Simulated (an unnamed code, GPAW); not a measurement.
# Polarising 1T-CaI2 bilayer, AB with a field along the normal

The dipole of the cell at several fields, atoms fixed. What does the strongest field give, and what length does the slope stand for?

How it was computed: GPAW 26.7.0, plane waves (400 eV), PAW setups, PBE, 9×9 mesh, a dipole layer in the vacuum; geometry relaxed without an applied field with the unnamed code. The cell's area is 17.06 Å², and e/ε0 = 180.95 V Å.

Results, with one row withheld:

| field (V/Å) | dipole (e Å) |
| --- | --- |
| −0.2 | −0.1931 |
| −0.1 | −0.0965 |
| −0.05 | −0.0483 |
| 0.05 | 0.0483 |
| 0.1 | 0.0965 |
| 0.2 | 0.1931 |
| 0.3 | ? |

To predict: What is the dipole at 0.3 V/Å?

A: A line through the 6 points has the slope α = 0.965 e Å per V/Å and the intercept p₀ = 0.0000 e Å (r.m.s. residual 3.1e−05). At 0.3 V/Å it gives p = 0.0000 + 0.965 × 0.3 = 0.2896 e Å; the run gives 0.2898 e Å, so the response stays linear to 0.0 % of the induced part. Dividing by ε0 and the area: α/(ε0 A) = 0.965 × 180.95 / 17.06 = 10.24 Å, against 10.56 Å between the outer nuclei. For a gapped layer this length is t(1 − 1/ε), so it fixes ε only once a thickness t is chosen.

**Limits.** This is the electronic response alone; ions that move would add to it in polar layers. No run was spin-polarised, so magnetic states weren't tested. Spin-orbit coupling is left out, which matters for the heavier atoms here.

Wall times in the study that this comes from, which may hold more runs than are used here (CaI2, 6 atoms), on shared hosts:

| program | run | level | k-mesh | cutoff | hardware | runs | wall time |
| --- | --- | --- | --- | --- | --- | --- | --- |
| unnamed code | cell relaxation | PBE+D3(BJ) | 9×9×1 | 420 eV | 4 threads of Intel Xeon Platinum 8488C (Sapphire Rapids) | 1 | 33 s |
